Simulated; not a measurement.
# What ZrPbO3 in Imma, a phase reached by a soft mode distorts into

Wanted: the energy along a soft mode of ZrPbO3 in Imma, a phase reached by a soft mode and the structure at the end.

Calculated with an electronic-structure code; DFT PBEsol, scalar-relativistic, plane waves, PAW; PAW set soft_1.

The structure was built from a prototype and need not be the compound's stable phase.

### Step 1. The structure

It takes space group Imma (No. 74, orthorhombic). Conventional cell: a = 5.826 Å, b = 8.157 Å, c = 5.870 Å, α = 90.00°, β = 90.00°, γ = 90.00°. Pb has 5 O at 2.58 to 2.60 Å nearest. Zr has 6 O at 2.09 to 2.10 Å nearest. Nearest to O lie 2 Zr at 2.09 Å and 1 Pb at 2.58 Å. Nearest to O lie 2 Zr at 2.10 Å and 2 Pb at 2.60 Å. Farther neighbours and most contacts between anions are not listed.

### Step 2. Linear response at the zone centre

This phase was reached earlier by freezing in an unstable mode of a structure of higher symmetry and relaxing. Its zone-centre modes can show that it is still unstable.

Input file input.yaml:

```yaml
crystal:
  lattice:
    - [-2.9128207747, 4.0785880004, 2.9351040505]
    - [2.9128207747, -4.0785880004, 2.9351040505]
    - [2.9128207747, 4.0785880004, -2.9351040505]
  atoms:
    - { symbol: Pb, position: [0.767794818, 0.017794818, 0.75] }
    - { symbol: Pb, position: [0.232205182, 0.982205182, 0.25] }
    - { symbol: Zr, position: [0.5, 0.5, 0.0] }
    - { symbol: Zr, position: [0.0, 0.5, 0.5] }
    - { symbol: O, position: [0.6725361005, 0.4225361005, 0.25] }
    - { symbol: O, position: [0.3274638995, 0.5774638995, 0.75] }
    - { symbol: O, position: [0.7959589949, 0.0, 0.2959589949] }
    - { symbol: O, position: [0.2040410051, 0.0, 0.7040410051] }
    - { symbol: O, position: [0.2040410051, 0.5, 0.2040410051] }
    - { symbol: O, position: [0.7959589949, 0.5, 0.7959589949] }
kpoints:
  mp_grid: { grid: [8, 8, 8] }
hamiltonian:
  xc: pbesol
  pseudopotentials: { kind: paw, paw: { folder: soft_1 }, xc_functional: pbe }
scf:
  occupations: { method: fixed }
output:
  eigenvalues: true
phonons:
  method: dfpt
  dielectric: true
  rigid_motions: translations
```

Started as:

```
dft run input.yaml --threads 8 --pin off --max-ram 16384MiB --backend cpu --events-out ev --progress --plain --runs-dir out
```

Numbers of over 12 decimals in the logs are rounded to 6 here.

Log:

```text
Engine: dft, aarch64-unknown-linux-gnu
Pseudopotentials: kind: paw
Pseudopotential: Pb, paw, valence charge 14, recommended cutoff 420 eV (normal), soft_1/Pb.paw
Pseudopotential: Zr, paw, valence charge 12, recommended cutoff 420 eV (normal), soft_1/Zr.paw
Pseudopotential: O, paw, valence charge 6, recommended cutoff 420 eV (normal), soft_1/O.paw
Functional definition: PBEsol
  exchange = pbesol_x
  correlation = pbesol_c
Crystal: 10 atoms, lattice volume = 139.478 Å³
Basis set: ecut = 420 eV, 2725 PW (Γ), exchange–correlation on 80×80×80 points (8 copies of the dense FFT grid, shifted against one another)
Bands: 54, of which v1, the nominal top of the filled ones, is band 44 counted from 1 (43 counted from 0)
Symmetry: 8 space group operations
k-points: 260 of 512 (irreducible under 1 space group operation, time reversal used)
Non-local potential: Pb, projectors of the file, l = 0: 2, l = 1: 2, l = 2: 2, l = 3: 1
Non-local potential: Zr, projectors of the file, l = 0: 3, l = 1: 2, l = 2: 2, l = 3: 1
Non-local potential: O, projectors of the file, l = 0: 2, l = 1: 2, l = 2: 1
PAW form: soft (Blöchl's): semilocal exchange-correlation on the pseudo side does not see the compensation charge
PAW frozen core: Pb, regenerated for the run's functional, and the local potential with it (the file was generated under x = pbe(κ = 0.804, μ = 0.219515), c = pbe(β = 0.066725))
PAW frozen core: Zr, regenerated for the run's functional, and the local potential with it (the file was generated under x = pbe(κ = 0.804, μ = 0.219515), c = pbe(β = 0.066725))
PAW frozen core: O, regenerated for the run's functional, and the local potential with it (the file was generated under x = pbe(κ = 0.804, μ = 0.219515), c = pbe(β = 0.066725))
PAW one-centre angular grid: Pb, 590 points (default); XC on 64 Gauss nodes
PAW one-centre angular grid: Zr, 590 points (default); XC on 64 Gauss nodes
PAW one-centre angular grid: O, 110 points (default); XC on 64 Gauss nodes
Initial density: superposition of atomic densities (chi_scale 0.1, normalization cell, long waves kept (reshape's long-wave potential 0.00 eV rms))
Initial wavefunctions: pseudopotential atomic-orbital guess
Functional: x = pbesol(κ = 0.804, μ = 0.123457), c = pbesol(β = 0.046)
SCF iter   1: F=—  HF=-35148.503506 eV  |F-HF|=—  |Δ(HF+E_count)|=         —  Δρ=5.14e-2  dr2=6.01e0  ethr=3.10e-3  ⟨swp⟩=5.0  Hψ=46067  notcnv=0  defer=1858
preconditioner: auto → Resta (q_TF=auto, 2.527 Å⁻¹)  ε∞=4.4  [insulator: Δε(μ)=1.945 eV  Ē_g=15.552 eV  n_scr=34 (ndim 8)  ℏωp=28.8 eV  f_vac=0.000  ε∞_Penn≈4.4]
SCF iter   2: F=—  HF=-35147.163886 eV  |F-HF|=—  |Δ(HF+E_count)|=    1.34e0  Δρ=2.98e-2  dr2=1.80e0  ethr=3.10e-3  ⟨swp⟩=2.8  Hψ=26692  notcnv=0  defer=1420
SCF iter   3: F=—  HF=-35146.642363 eV  |F-HF|=—  |Δ(HF+E_count)|=   5.22e-1  Δρ=1.07e-2  dr2=1.84e-1  ethr=2.04e-3  ⟨swp⟩=3.3  Hψ=25250  notcnv=0  defer=1958
SCF iter   4: F=—  HF=-35146.607578 eV  |F-HF|=—  |Δ(HF+E_count)|=   3.48e-2  Δρ=4.63e-3  dr2=1.84e-2  ethr=2.09e-4  ⟨swp⟩=2.4  Hψ=22983  notcnv=0  defer=2064
SCF iter   5: F=—  HF=-35146.606363 eV  |F-HF|=—  |Δ(HF+E_count)|=   1.21e-3  Δρ=1.01e-3  dr2=1.17e-3  ethr=2.09e-5  ⟨swp⟩=2.1  Hψ=23089  notcnv=0  defer=2078
SCF iter   6: F=—  HF=-35146.606679 eV  |F-HF|=—  |Δ(HF+E_count)|=   3.15e-4  Δρ=7.29e-4  dr2=6.23e-4  ethr=1.33e-6  ⟨swp⟩=2.0  Hψ=23026  notcnv=0  defer=2072
SCF iter   7: F=—  HF=-35146.606607 eV  |F-HF|=—  |Δ(HF+E_count)|=   7.20e-5  Δρ=9.33e-5  dr2=1.25e-5  ethr=7.08e-7  ⟨swp⟩=2.0  Hψ=17845  notcnv=0  defer=1960
SCF iter   8: F=—  HF=-35146.606610 eV  |F-HF|=—  |Δ(HF+E_count)|=   3.24e-6  Δρ=2.33e-5  dr2=7.35e-7  ethr=1.42e-8  ⟨swp⟩=2.0  Hψ=21886  notcnv=0  defer=1116
SCF iter   9: F=—  HF=-35146.606611 eV  |F-HF|=—  |Δ(HF+E_count)|=   8.74e-7  Δρ=3.58e-6  dr2=2.36e-8  ethr=8.36e-10  ⟨swp⟩=2.0  Hψ=23786  notcnv=0  defer=883
SCF iter  10: F=—  HF=-35146.606611 eV  |F-HF|=—  |Δ(HF+E_count)|=   3.22e-9  Δρ=8.94e-7  dr2=1.62e-9  ethr=2.68e-11  ⟨swp⟩=2.0  Hψ=22506  notcnv=0  defer=883
SCF iter  11: F=—  HF=-35146.606611 eV  |F-HF|=—  |Δ(HF+E_count)|=  1.75e-10  Δρ=2.54e-7  dr2=1.01e-10  ethr=1.84e-12  ⟨swp⟩=2.0  Hψ=21304  notcnv=0  defer=883
SCF iter  12: F=-35146.606611 eV  HF=-35146.606611 eV  |F-HF|=0.00e0  |Δ(HF+E_count)|=  1.46e-11  Δρ=6.52e-8  dr2=5.45e-12  ethr=1.00e-12  ⟨swp⟩=14.0  Hψ=91641  notcnv=0
SCF 1 converged in 12 iterations: F = -35146.606611 eV  dr2 = 5.45e-12
  greatest PAW one-centre occupation: 0.996 electrons in one spin orbital (limit 2), on the Zr atom at site 3 (counted from 0), in its partial waves of l = 0
NSCF: frozen V_eff on 4 k-points
DFPT response loops at Γ: preconditioner auto → Resta (q_TF=auto, 2.527 Å⁻¹)  ε∞=5.4 (no band partly filled); β = 1.00, the filter's whole step (`scf.mixing.beta` (0.50) is not read by the response loops at its default; to damp them type it under 1.00, their step now; it binds the ground state too); Broyden in place of MSR1
── the response to a field inside a basis, on 8×8×8 k-points: an SCF that follows is theirs, and a resumed run solves both again ──
Bands: 45, of which v1, the nominal top of the filled ones, is band 44 counted from 1 (43 counted from 0)
k-points: 94 of 512
Initial density: handed on by an earlier stage of this run
Initial wavefunctions: pseudopotential atomic-orbital guess (no wavefunctions were taken with the density)
Eigensolver: Dense (94 Hₖ)
SCF iter   1: F=—  HF=-35146.455659 eV  |F-HF|=—  |Δ(HF+E_count)|=         —  Δρ=4.89e-4  dr2=8.67e-5  ethr=1.00e-1
preconditioner: auto → Resta (q_TF=auto, 2.527 Å⁻¹)  ε∞=5.0  [insulator: Δε(μ)=2.229 eV  Ē_g=14.399 eV  n_scr=34 (ndim 8)  ℏωp=28.8 eV  f_vac=0.000  ε∞_Penn≈5.0]
SCF iter   2: F=—  HF=-35146.455741 eV  |F-HF|=—  |Δ(HF+E_count)|=   8.26e-5  Δρ=2.57e-4  dr2=3.05e-5  ethr=9.86e-8
SCF iter   3: F=—  HF=-35146.455780 eV  |F-HF|=—  |Δ(HF+E_count)|=   3.88e-5  Δρ=1.18e-4  dr2=1.04e-5  ethr=3.46e-8
SCF iter   4: F=—  HF=-35146.455779 eV  |F-HF|=—  |Δ(HF+E_count)|=   5.26e-7  Δρ=1.56e-5  dr2=1.54e-7  ethr=1.19e-8
SCF iter   5: F=-35146.455780 eV  HF=-35146.455780 eV  |F-HF|=9.39e-10  |Δ(HF+E_count)|=   1.37e-7  Δρ=1.71e-6  dr2=3.34e-9  ethr=1.75e-10
SCF 1 converged in 5 iterations: F = -35146.455780 eV  dr2 = 3.34e-9
DFPT response loops at Γ: preconditioner auto → Resta (q_TF=auto, 2.527 Å⁻¹)  ε∞=5.2 (no band partly filled); β = 1.00, the filter's whole step (`scf.mixing.beta` (0.50) is not read by the response loops at its default; to damp them type it under 1.00, their step now; it binds the ground state too); Broyden in place of MSR1
SCF converged after 12 iterations
Free energy (F): -35146.606611 eV
Harris-Foulkes:  -35146.606611 eV  (|F-HF|=0.00e0)
Internal energy: -35146.606611 eV  (E = F + TS)
E sigma→0 (E₀):  -35146.606611 eV
Fermi energy:    10.339589 eV
--- Per-component energies (eV) ---
  E_band       = -213.274789
  E_kinetic    = 2224.804165
  E_local      = -4758.602774  (includes V_loc(G=0)·N_el)
  E_nonlocal   = 1076.326575
  E_hartree    = 1705.185405
  E_xc         = -1146.180219
  E_vxc        = -1192.739157  (∫ρ·V_xc dr)
  E_paw        = -27235.731401  (= ΣΔE_a)
  E_vpaw       = -973.439053  (= ΣTr[D̂ρ^β])
  E_aug_tail   = 0.004548  (compensation charges beyond the density's cutoff)
  E_ewald      = -7013.080420
  E_core_change = 0.667510  (= ΣΔE_core)
  E_smearing   = -0.000000  (= −TS)
  E_closure    = 0.000000  (closes the sum)
  Σ components = -35146.606611   (vs F -35146.606611, Δ=0.00e0)
--- Band table (eV; the first three rows and the last of 260) ---
  k-point 0: bands = [... 40 lower, 9.4714, 9.4875, 9.5558, 9.6988, 13.3829, 13.6297, 13.6613, 15.9659, ... 6 higher]
  k-point 1: bands = [... 40 lower, 9.4419, 9.4570, 9.5697, 9.7750, 13.5462, 13.7787, 13.7821, 15.6718, ... 6 higher]
  k-point 2: bands = [... 40 lower, 9.2685, 9.4058, 9.6075, 9.8247, 13.9187, 14.0666, 14.0826, 14.7996, ... 6 higher]
  k-point 259: bands = [... 40 lower, 9.1445, 9.2383, 9.4506, 10.2102, 12.3919, 13.4408, 14.9404, 15.0286, ... 6 higher]
--- Phonons (Γ-DFPT): 12 representative perturbations + reference, on 260 of 512 k-points (Σ response iterations 47) ---
  k mesh reduced under 1 symmetry operation, with k and −k counted as one. Each operation leaves every solved perturbation unchanged. A smaller set is not considered because the run solves the response to a homogeneous field
  ASR residual: 3.156e-5 → 0.000e0 eV/Å²; symmetrization residual: 7.241e-6 eV/Å²
  ASR residual per site (eV/Å²): 2.53e-5 2.53e-5 1.86e-5 1.86e-5 3.16e-5 3.16e-5 1.70e-5 1.70e-5 1.70e-5 1.70e-5
  Γ frequencies (cm⁻¹): -58.39 0.00 0.00 0.00 44.72 66.64 67.99 73.37 84.74 99.95 135.59 159.32 167.61 170.64 175.85 214.74 248.35 265.67 273.27 287.13 297.55 302.13 306.28 337.72 459.44 466.32 493.70 532.20 533.76 766.89
  ε∞ (high-frequency dielectric tensor):
        6.522624     0.000000     0.000000
        0.000000     6.637059     0.000000
        0.000000     0.000000     6.664087
  softest optical mode at Γ: -58.39 cm⁻¹; the repairs (sum rule, projections) moved no ω² at Γ by more than (2.06 cm⁻¹)²
  Born effective charges Z* (e; rows j = field, columns β = displacement):
    site 0:
         3.71477   -0.00000    0.00000
        -0.00000    3.23700    0.00000
         0.00000    0.00000    3.88594
    site 1:
         3.71477   -0.00000    0.00000
        -0.00000    3.23700    0.00000
         0.00000    0.00000    3.88594
    site 2:
         5.69609   -0.00000    0.00000
        -0.00000    6.34324    0.42664
         0.00000    0.27188    5.95540
    site 3:
         5.69609   -0.00000    0.00000
        -0.00000    6.34324   -0.42664
         0.00000   -0.27188    5.95540
    site 4:
        -2.16565   -0.00000    0.00000
        -0.00000   -4.73617    0.00000
         0.00000    0.00000   -2.71913
    site 5:
        -2.16565   -0.00000    0.00000
        -0.00000   -4.73617    0.00000
         0.00000    0.00000   -2.71913
    site 6:
        -3.62261    0.00000   -0.94367
         0.00000   -2.42203    0.00000
        -1.04068   -0.00000   -3.56111
    site 7:
        -3.62261   -0.00000   -0.94367
         0.00000   -2.42203    0.00000
        -1.04068   -0.00000   -3.56111
    site 8:
        -3.62261    0.00000    0.94367
        -0.00000   -2.42203    0.00000
         1.04068   -0.00000   -3.56111
    site 9:
        -3.62261   -0.00000    0.94367
        -0.00000   -2.42203    0.00000
         1.04068    0.00000   -3.56111
  Z* charge neutrality: 2.144e-2 e pre-enforcement
  solved inside a basis spanned on kpoints, on 8×8×8 k-points, its susceptibility summed on 12×14×12: ε∞ is read to err by 2.6e-2, Z* by 2.6e-2 e (field_mesh: kpoints solves on kpoints); Z* is corrected for what the basis lacks
  optical modes at Γ without the LO–TO term, one row a degenerate level:
      ω (cm⁻¹)  modes    IR ((D/Å)²/amu)
        -58.39      1            35.7144
         44.72      1             0.0000
         66.64      1            31.5028
         67.99      1             0.0000
         73.37      1             0.0000
         84.74      1            21.4299
         99.95      1             0.0000
[...]
optical modes at Γ + LO–TO along q̂ = [1.0000, 0.0000, 0.0000]:
      ω (cm⁻¹)  modes    IR ((D/Å)²/amu)
[...]
optical modes at Γ + LO–TO along q̂ = [0.0000, 1.0000, 0.0000]:
      ω (cm⁻¹)  modes    IR ((D/Å)²/amu)
[...]
optical modes at Γ + LO–TO along q̂ = [0.0000, 0.0000, 1.0000]:
      ω (cm⁻¹)  modes    IR ((D/Å)²/amu)
[...]
287.13      1             5.7689
        287.23      1             1.0873
        302.13      1             0.0000
        306.28      1             0.0000
        337.72      1             0.0000
        380.89      1            17.6667
        459.44      1            36.0880
        466.32      1            37.7953
        532.20      1             0.0000
        533.76      1             0.0000
        638.90      1           102.7077
        766.89      1             0.0000
```

Wall time 9.4 min (8 threads of Arm Neoverse V2, shared host); peak memory 7.5 GiB; 71 min of CPU time.

In the SCF lines HF is the Harris–Foulkes energy and dr2 the Hartree energy of the density residual, in eV; the loop may stop once dr2 is under the threshold and the program's other checks hold. Hψ counts applications of the Hamiltonian.

This step gave:

- gap on the k-mesh: 2.052 eV
- volume per atom: 13.95 Å³
- sum-rule residual before enforcement: 3.16e-5 eV/Å²
- miss of the charge sum rule: 0.02144 e
- estimated error of the dielectric tensor: 0.02587
- estimated error of the Born charges: 0.02648 e
- point group: mmm
- highest optical mode at the zone centre (no LO-TO term): 766.9 cm⁻¹
- lowest optical zone-centre mode: -58.39 cm⁻¹
- mean high-frequency dielectric constant: 6.608
- largest Born charge (third of the trace): 5.998 e
- top of the zone-centre spectrum with the field: 766.9 cm⁻¹

Without the LO-TO term. Patterns of degenerate modes are one choice out of their space. The modes at Γ (shares of kinetic energy by element, %) (negative means imaginary):

```tsv
mode	frequency (cm⁻¹)	symmetry	Pb %	Zr %	O %
1	-58.4	B3u	31	9	59
2	0.0	acoustic	60	26	14
3	0.0	acoustic	60	26	14
4	0.0	acoustic	60	26	14
5	44.7	B2g	93	0	7
6	66.6	B1u	35	16	48
7	68.0	B3g	99	0	1
8	73.4	Ag	99	0	1
9	84.7	B2u	37	21	42
10	100.0	B1g	0	0	100
11	135.6	B2g	5	0	95
12	159.3	B3u	0	1	99
13	167.6	B2u	2	54	44
14	170.6	B3u	9	60	31
15	175.8	B1u	5	60	35
16	214.7	Au	0	1	99
17	248.3	Ag	0	0	100
18	265.7	B1u	0	25	75
19	273.3	Au	0	99	1
20	287.1	B2u	1	97	2
21	297.6	B1u	0	70	30
22	302.1	B3g	1	0	99
23	306.3	B2g	2	0	98
24	337.7	Ag	1	0	99
25	459.4	B2u	0	2	98
26	466.3	B3u	0	3	97
27	493.7	B1u	0	2	98
28	532.2	B3g	0	0	100
29	533.8	B1g	0	0	100
30	766.9	B3g	0	0	100
```

Displacements in mode 1 (-58.4 cm⁻¹), the largest set to 1:
```
Pb1 -0.27  0.00  0.00
Pb2 -0.27  0.00  0.00
Zr3  0.22  0.00  0.00
Zr4  0.22  0.00  0.00
O5   1.00  0.00  0.00
O6   1.00  0.00  0.00
O7   0.60  0.00 -0.12
O8   0.60  0.00 -0.12
O9   0.60  0.00  0.12
O10  0.60  0.00  0.12
```

Displacements in mode 23 (306.3 cm⁻¹), the largest set to 1:
```
Pb1  0.05  0.00  0.00
Pb2 -0.05  0.00  0.00
Zr3  0.00  0.00  0.00
Zr4  0.00  0.00  0.00
O5   1.00  0.00  0.00
O6  -1.00  0.00  0.00
O7   0.00  0.86  0.00
O8   0.00 -0.86  0.00
O9   0.00  0.86  0.00
O10  0.00 -0.86  0.00
```

Before it was imposed, the acoustic sum rule was missed by 3.2e-5 eV/Å² and the charge sum rule by 0.021 e. Small misses are needed for a sound result but don't prove that mesh and cutoff are converged. The lowest optical mode is imaginary, 58.4i cm⁻¹, so the energy falls along it.

### Step 3. The mode frozen in, largest atomic shift 0 Å

The mode followed lies at Γ with frequency 58.4i cm⁻¹, the softest among the wavevectors solved. At small amplitude the distorted cell has space group no. 46 by a symmetry search on the positions. The undistorted cell that holds it gives the zero of energy on the same k mesh.

input.yaml: that of step 2 with these lines changed.

```diff
@@ -22,8 +22,6 @@
 scf:
-  occupations: { method: fixed }
+  occupations: { method: gaussian, width: 0.02 }
 output:
+  forces: true
+  stress: true
   eigenvalues: true
-phonons:
-  method: dfpt
-  dielectric: true
-  rigid_motions: translations
```

Log:

```text
[...]
Crystal: 10 atoms, lattice volume = 139.478 Å³
Basis set: ecut = 420 eV, 2725 PW (Γ), exchange–correlation on 80×80×80 points (8 copies of the dense FFT grid, shifted against one another)
Bands: 54, of which v1, the nominal top of the filled ones, is band 44 counted from 1 (43 counted from 0)
Symmetry: 8 space group operations
[...]
k-points: 95 of 512
[...]
k-point 0: bands = [... 40 lower, 9.4713, 9.4875, 9.5558, 9.6988, 13.3829, 13.6298, 13.6613, 15.9659, ... 4 higher]
  k-point 1: bands = [... 40 lower, 9.4418, 9.4569, 9.5696, 9.7750, 13.5463, 13.7787, 13.7822, 15.6718, ... 4 higher]
  k-point 2: bands = [... 40 lower, 9.2685, 9.4057, 9.6075, 9.8246, 13.9187, 14.0666, 14.0826, 14.7996, ... 4 higher]
  k-point 94: bands = [... 40 lower, 9.1445, 9.2383, 9.4506, 10.2102, 12.3920, 13.4408, 14.9404, 15.0286, ... 4 higher]
[key lines of the parts left out:]
SCF converged after 8 iterations
Free energy (F): -35146.606611 eV
Fermi energy:    11.365821 eV
P = ⅓ Tr σ = -0.0030 GPa (-0.030 kbar)
```

Elapsed: 4.7 s, on 8 threads; peak memory 0.94 GiB; 35 s of CPU time.

Numbers from this step:

```yaml
pressure: -0.003032 GPa
energy_from_the_undistorted_cell: 0 meV/atom
```

At this level the gap is 2.05 eV on the k-mesh of the self-consistent run, which can miss the band edges.

### Step 4. The mode frozen in, largest atomic shift 0.22 Å

The atoms are moved along the unstable eigenvector, the largest shift by 0.22 Å, with the cell fixed.

input.yaml, the sections that differ from step 3:

```yaml
crystal:
  lattice:
    - [-2.9128207747, 4.0785880004, 2.9351040505]
    - [2.9128207747, -4.0785880004, 2.9351040505]
    - [2.9128207747, 4.0785880004, -2.9351040505]
  atoms:
    - { symbol: Pb, position: [0.767794818, 0.0278484604, 0.7600536424] }
    - { symbol: Pb, position: [0.232205182, 0.9922588244, 0.2600536424] }
    - { symbol: Zr, position: [0.5, 0.4917378202, -0.0082621798] }
    - { symbol: Zr, position: [0.0, 0.4917378202, 0.4917378202] }
    - { symbol: O, position: [0.6725361005, 0.3847720194, 0.2122359189] }
    - { symbol: O, position: [0.3274638995, 0.5396998184, 0.7122359189] }
    - { symbol: O, position: [0.8003995951, -0.0182243979, 0.2732939968] }
    - { symbol: O, position: [0.2084816053, -0.0182243979, 0.681376007] }
    - { symbol: O, position: [0.1996004049, 0.4728944017, 0.181376007] }
    - { symbol: O, position: [0.7915183947, 0.4728944017, 0.7732939968] }
# kpoints, hamiltonian, scf, output: as in step 3
```

Log:

```text
[...]
Crystal: 10 atoms, lattice volume = 139.478 Å³
Basis set: ecut = 420 eV, 2725 PW (Γ), exchange–correlation on 80×80×80 points (8 copies of the dense FFT grid, shifted against one another)
Bands: 54, of which v1, the nominal top of the filled ones, is band 44 counted from 1 (43 counted from 0)
Symmetry: 4 space group operations
[...]
k-points: 95 of 512 (time reversal used)
[...]
k-point 0: bands = [... 40 lower, 9.4446, 9.4814, 9.5715, 9.7049, 13.4762, 13.6236, 13.8320, 15.9096, ... 5 higher]
  k-point 1: bands = [... 40 lower, 9.4110, 9.4290, 9.5730, 9.7608, 13.6190, 13.7674, 13.9140, 15.6925, ... 5 higher]
  k-point 2: bands = [... 40 lower, 9.2597, 9.3503, 9.6059, 9.8248, 13.9484, 14.0697, 14.1231, 14.8221, ... 5 higher]
  k-point 94: bands = [... 40 lower, 9.1362, 9.2706, 9.4458, 10.2335, 12.5305, 13.5601, 14.9308, 14.9882, ... 5 higher]
[key lines of the parts left out:]
SCF converged after 9 iterations
Free energy (F): -35146.625441 eV
Fermi energy:    11.441039 eV
P = ⅓ Tr σ = 0.3834 GPa (3.834 kbar)
```

Wall time 8.5 s (8 threads); peak memory 0.89 GiB.

This step gave:

* pressure: 0.3834 GPa
* gap on the k-mesh: 2.179 eV
* energy from the undistorted cell: -1.883 meV/atom

The energy, extrapolated to zero smearing, is -1.88 meV/atom against the undistorted cell.

The run ends at a pressure of 0.38 GPa, with forces up to 0.12 eV/Å.

(Part 1 of 3 ends here.)

[Logs are printed without paths, hosts, clocks, repeated set-up lines and the standing remarks that a program may print on its own settings, such as how far it seeks lower states.]

[Hosts, paths, dates, database ids (printed as entryN), source tags and the programs' standing remarks are cut or masked in the printed files.]
